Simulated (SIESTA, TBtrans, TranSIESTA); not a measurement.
# Transport through 4 layers of CaO(001) between Li(100) leads, part 3 of 5

Wanted: T(E) and the current-voltage curve of 4 layers of CaO(001) between Li(100) leads. The current runs along the third cell vector; the first and last atoms are layers of the leads.

SIESTA 5.4.2, TranSIESTA 5.4.2 and TBtrans 5.4.2; PBEsol, numerical atomic orbitals (SZP), PseudoDojo norm-conserving files converted to PSML; Green functions with half-infinite leads (the session's first sound run).

So far. Step 2 (The electrode): SIESTA lists orbital radii in bohr. The longest on the lead's atoms, 8.99 bohr, is 4.76 Å, so two such orbitals overlap up to 9.51 Å; the nearest atoms of layers two apart are 8.94 Å apart. The projectors of the pseudopotentials let the Hamiltonian reach a little farther than the overlap. Step 3 (The junction at zero bias, case first run): The open region is not held to a fixed charge; it ends 0.0044 electron over neutrality, which is small.

### 4. Transmission at zero bias, case first run

This step: PBEsol, numerical atomic orbitals (SZP), PseudoDojo norm-conserving files converted to PSML; open system by non-equilibrium Green functions (TBtrans 5.4.2).

T(E) comes from the Green function of the saved Hamiltonian with both leads attached, energy by energy.

TBT.fdf

```
TS.Voltage 0 eV
%block TBT.k
  14 0 0 0.0
  0 14 0 0.0
  0 0 1 0.0
%endblock TBT.k
%block TBT.Contour.line
  from -1.02 eV to 1.02 eV
  delta 0.04 eV
  method mid-rule
%endblock TBT.Contour.line
TBT.T.Bulk true
TBT.DOS.Gf true
TBT.T.Eig 0
TBT.Elecs.Eta 0.0001 eV
%include DEV.fdf
```

Started as:

```
> OMP_NUM_THREADS=1 mpirun -n 4 tbtrans TBT.fdf > main.tbt0.out
```

Log:

```text
[set-up: chosen lines alone; mixer, timer, moment and ruler lines and repeats of a warning are left out throughout]
                           *  WELCOME TO TBtrans  *
reinit: Reading from file TBT.fdf
reinit: System Label: DEV
tbt: Number of transport k-points = 100
tbt: Electronic temperature (reference)             =  300.0000 K
tbt: No applied bias
tbt:           >> Electrodes <<
tbt: >> Left
tbt:   Chemical shift                               =    0.000000 eV
tbt:   Electronic temperature                       =  300.000000 K
tbt:   Electrode self-energy imaginary Eta          =  0.1000E-03 eV
tbt: >> Right
tbt:   Chemical shift                               =    0.000000 eV
tbt:   Electronic temperature                       =  300.000000 K
tbt:   Electrode self-energy imaginary Eta          =  0.1000E-03 eV
ts:              >> TBtrans contour <<
 Left principal cell is extending out with 64 elements:
    Atom 4 connects with atom 1
    Orbital 19 connects with orbital 4
    Hamiltonian value: |H(19,1984)|@R=2 =  0.228E-02 eV
    Overlap          :  S(19,1984)|@R=2 = -0.667E-05
 Right principal cell is extending out with 64 elements:
    Atom 1 connects with atom 4
    Orbital 4 connects with orbital 19
    Hamiltonian value: |H(4,2959)|@R=-2 =  0.228E-02 eV
    Overlap          :  S(4,2959)|@R=-2 = -0.667E-05
Region (12): [A]-device
  [ 5 -- 16 ]
  [ 1 -- 4 ]
  [ 17 -- 20 ]
  [ 12 -- 16 ]
Region (3): [TRI] device region
tbt: [memory] sum of electrode and sparse: 1.926 MB
tbt: Estimated file size of DEV.TBT.nc: 2.556 MB
[...]
Currents (ensure entire Fermi function window):
Left -> Right, V [V] / I [A]:  0.00000     V /  0.00000     A
Left -> Right, V [V] / P [W]:  0.00000     V /  0.00000     W
```

It took 4.9 s on 4 MPI ranks of Arm Neoverse V1, shared host; peak memory 0.16 GiB.

Numbers from this step:

| Item | Value |
| --- | --- |
| transmission at the Fermi level | 0.002802 |
| open channels of the lead | 1.229 |
| conductance | 0.002815 G₀ |
| conductance per area | 1.84e12 S/m² |
| thermopower | -10.36 μV/K |

One spin. Table of transmission by energy, zero at the Fermi level:

energy (eV), transmission and a bar:
```
   -1.000     0.0013 
   -0.960     0.0013 
   -0.880     0.0014 
   -0.840     0.0014 
   -0.800     0.0014 
   -0.720     0.0015 
   -0.680     0.0015 
   -0.640     0.0015 
   -0.560     0.0016 
   -0.520     0.0017 
   -0.440     0.0018 
   -0.400     0.0018 
   -0.360     0.0019 #
   -0.280     0.0020 #
   -0.240     0.0021 #
   -0.200     0.0022 #
   -0.120     0.0024 #
   -0.080     0.0025 #
   -0.040     0.0027 #
    0.000     0.0028 #
    0.040     0.0030 ##
    0.080     0.0032 ##
    0.120     0.0034 ##
    0.200     0.0039 ##
    0.240     0.0042 ###
    0.280     0.0045 ###
    0.360     0.0053 ####
    0.400     0.0058 ####
    0.440     0.0064 #####
    0.520     0.0078 ######
    0.560     0.0086 #######
    0.640     0.0108 #########
    0.680     0.0122 ###########
    0.720     0.0137 ############
    0.800     0.0177 ################
    0.840     0.0200 ##################
    0.880     0.0227 #####################
    0.960     0.0288 ###########################
    1.000     0.0323 ##############################
```

At the mean Fermi level; k in fractions of b1, b2. Transmission by k, the first 40 of 100 rows:

| k1 | k2 | weight | t |
| --- | --- | --- | --- |
| -0.4286 | 0 | 0.0102 | 2.33e-4 |
| -0.3571 | 0 | 0.0102 | 7.40e-5 |
| -0.2857 | 0 | 0.0102 | 8.42e-6 |
| -0.2143 | 0 | 0.0102 | 0.001094 |
| -0.1429 | 0 | 0.0102 | 0.01072 |
| -0.07143 | 0 | 0.0102 | 0.04935 |
| 0 | 0 | 0.005102 | 0.08559 |
| 0.5 | 0 | 0.005102 | 6.71e-5 |
| -0.4286 | 0.07143 | 0.0102 | 3.03e-5 |
| -0.3571 | 0.07143 | 0.0102 | 1.45e-5 |
| -0.2857 | 0.07143 | 0.0102 | 2.70e-5 |
| -0.2143 | 0.07143 | 0.0102 | 0.001002 |
| -0.1429 | 0.07143 | 0.0102 | 0.008031 |
| -0.07143 | 0.07143 | 0.0102 | 0.03093 |
| 0 | 0.07143 | 0.0102 | 0.04935 |
| 0.07143 | 0.07143 | 0.0102 | 0.03093 |
| 0.1429 | 0.07143 | 0.0102 | 0.008031 |
| 0.2143 | 0.07143 | 0.0102 | 0.001002 |
| 0.2857 | 0.07143 | 0.0102 | 2.70e-5 |
| 0.3571 | 0.07143 | 0.0102 | 1.45e-5 |
| 0.4286 | 0.07143 | 0.0102 | 3.03e-5 |
| 0.5 | 0.07143 | 0.0102 | 6.48e-5 |
| -0.4286 | 0.1429 | 0.0102 | 5.87e-6 |
| -0.3571 | 0.1429 | 0.0102 | 1.88e-7 |
| -0.2857 | 0.1429 | 0.0102 | 3.91e-5 |
| -0.2143 | 0.1429 | 0.0102 | 6.14e-4 |
| -0.1429 | 0.1429 | 0.0102 | 0.003109 |
| -0.07143 | 0.1429 | 0.0102 | 0.008031 |
| 0 | 0.1429 | 0.0102 | 0.01072 |
| 0.07143 | 0.1429 | 0.0102 | 0.008031 |
| 0.1429 | 0.1429 | 0.0102 | 0.003109 |
| 0.2143 | 0.1429 | 0.0102 | 6.14e-4 |
| 0.2857 | 0.1429 | 0.0102 | 3.91e-5 |
| 0.3571 | 0.1429 | 0.0102 | 1.88e-7 |
| 0.4286 | 0.1429 | 0.0102 | 5.87e-6 |
| 0.5 | 0.1429 | 0.0102 | 2.12e-5 |
| -0.4286 | 0.2143 | 0.0102 | 1.09e-5 |
| -0.3571 | 0.2143 | 0.0102 | 9.63e-6 |
| -0.2857 | 0.2143 | 0.0102 | 2.06e-6 |
| -0.2143 | 0.2143 | 0.0102 | 1.71e-4 |

Mulliken DOS an atom, one spin over height of the atomic layer and energy from the Fermi level.

Values in states/eV, 22 rows by 8 columns, each cell a mean:
```
0.180 0.216 0.025 0.011 0.011 0.025 0.216 0.180
0.229 0.256 0.030 0.009 0.009 0.030 0.256 0.229
0.251 0.268 0.032 0.008 0.008 0.032 0.268 0.251
0.224 0.244 0.030 0.007 0.007 0.030 0.244 0.224
0.217 0.243 0.030 0.006 0.006 0.030 0.243 0.217
0.207 0.242 0.031 0.005 0.005 0.031 0.242 0.207
0.217 0.264 0.034 0.005 0.005 0.034 0.264 0.217
0.237 0.281 0.036 0.004 0.004 0.036 0.281 0.237
0.246 0.284 0.037 0.004 0.004 0.037 0.284 0.246
0.241 0.274 0.037 0.003 0.003 0.037 0.274 0.241
0.240 0.265 0.036 0.003 0.003 0.036 0.265 0.240
0.234 0.254 0.036 0.003 0.003 0.036 0.254 0.234
0.223 0.239 0.035 0.003 0.003 0.035 0.239 0.223
0.210 0.224 0.034 0.003 0.003 0.034 0.224 0.210
0.195 0.210 0.033 0.003 0.003 0.033 0.210 0.195
0.180 0.198 0.032 0.003 0.003 0.032 0.198 0.180
0.175 0.185 0.031 0.003 0.003 0.031 0.185 0.175
0.175 0.176 0.031 0.003 0.003 0.031 0.176 0.175
0.174 0.166 0.031 0.003 0.003 0.031 0.166 0.174
0.168 0.154 0.030 0.003 0.003 0.030 0.154 0.168
0.164 0.145 0.030 0.003 0.003 0.030 0.145 0.164
0.161 0.137 0.029 0.003 0.003 0.029 0.137 0.161
```
Columns: height of the atomic layer (Å) from 7.74 to 22.4 (not evenly spaced); rows upwards: energy from the Fermi level (eV) from -1 to 1.

One spin. Open channels of the lead against energy, zero at the Fermi level:

energy (eV), open channels of the lead and a bar from the least value:
```
   -1.000       0.90 
   -0.960       0.90 
   -0.880       0.90 
   -0.840       0.90 
   -0.800       0.94 ###
   -0.720       0.98 ######
   -0.680       0.98 ######
   -0.640       0.98 ######
   -0.560       0.98 ######
   -0.520       0.98 ######
   -0.440       1.03 #########
   -0.400       1.05 ###########
   -0.360       1.09 ##############
   -0.280       1.11 ###############
   -0.240       1.15 ##################
   -0.200       1.15 ##################
   -0.120       1.19 #####################
   -0.080       1.19 #####################
   -0.040       1.23 ########################
    0.000       1.23 ########################
    0.040       1.23 ########################
    0.080       1.23 ########################
    0.120       1.23 ########################
    0.200       1.31 ##############################
    0.240       1.31 ##############################
    0.280       1.30 #############################
    0.360       1.30 #############################
    0.400       1.28 ############################
    0.440       1.28 ############################
    0.520       1.22 #######################
    0.560       1.22 #######################
    0.640       1.18 ####################
    0.680       1.18 ####################
    0.720       1.22 #######################
    0.800       1.20 ######################
    0.840       1.20 ######################
    0.880       1.20 ######################
    0.960       1.04 ##########
    1.000       1.04 ##########
```

One spin; device region. Density of states, device against energy, zero at the Fermi level; read off at these points:

| energy (eV) | density of states, device (states/eV) |
| --- | --- |
| -1.000 | 0.714 |
| -0.960 | 0.729 |
| -0.880 | 0.748 |
| -0.840 | 0.754 |
| -0.800 | 0.770 |
| -0.720 | 0.803 |
| -0.680 | 0.821 |
| -0.640 | 0.832 |
| -0.560 | 0.846 |
| -0.520 | 0.847 |
| -0.440 | 0.882 |
| -0.400 | 0.901 |
| -0.360 | 0.937 |
| -0.280 | 0.972 |
| -0.240 | 1.01 |
| -0.200 | 1.04 |
| -0.120 | 1.08 |
| -0.080 | 1.10 |
| -0.040 | 1.14 |
| 0.000 | 1.16 |
| 0.040 | 1.17 |
| 0.080 | 1.18 |
| 0.120 | 1.18 |
| 0.200 | 1.23 |
| 0.240 | 1.23 |
| 0.280 | 1.22 |
| 0.360 | 1.19 |
| 0.400 | 1.13 |
| 0.440 | 1.09 |
| 0.520 | 1.05 |
| 0.560 | 1.06 |
| 0.640 | 1.04 |
| 0.680 | 1.07 |
| 0.720 | 1.10 |
| 0.800 | 1.24 |
| 0.840 | 1.16 |
| 0.880 | 1.23 |
| 0.960 | 0.924 |
| 1.000 | 0.947 |

The conductance is 0.00281 G0. The thermopower is negative, since T(E) rises through the Fermi level. By hand: With G0 = 2e²/h = 77.48 µS, G = 0.00281 × 77.48 µS = 0.218 µS, a resistance of 4.59 MΩ a cell. Mott's formula S = −(π²k²T/3e) d ln T/dE has the factor 7.33 µV/K × eV at 300 K; T(−0.05 eV) = 0.002620 and T(+0.05 eV) = 0.003014 give a slope of 1.40 per eV and S ≈ -10.3 µV/K, against -10.4 from the full integral. Per area that is a resistance of 0.543 Ω µm². The largest transmission lies at normal incidence, 0.086.

[end of part 3 of 5]

[Logs are printed without paths, hosts, clocks, repeated set-up lines and the standing remarks that a program may print on its own settings, such as how far it seeks lower states.]

[Hosts, paths, dates, database ids (printed as entryN), source tags and the programs' standing remarks are cut or masked in the printed files.]

[The hand estimate by Mott's formula is printed only where it lies within 25 % of the full integral.]
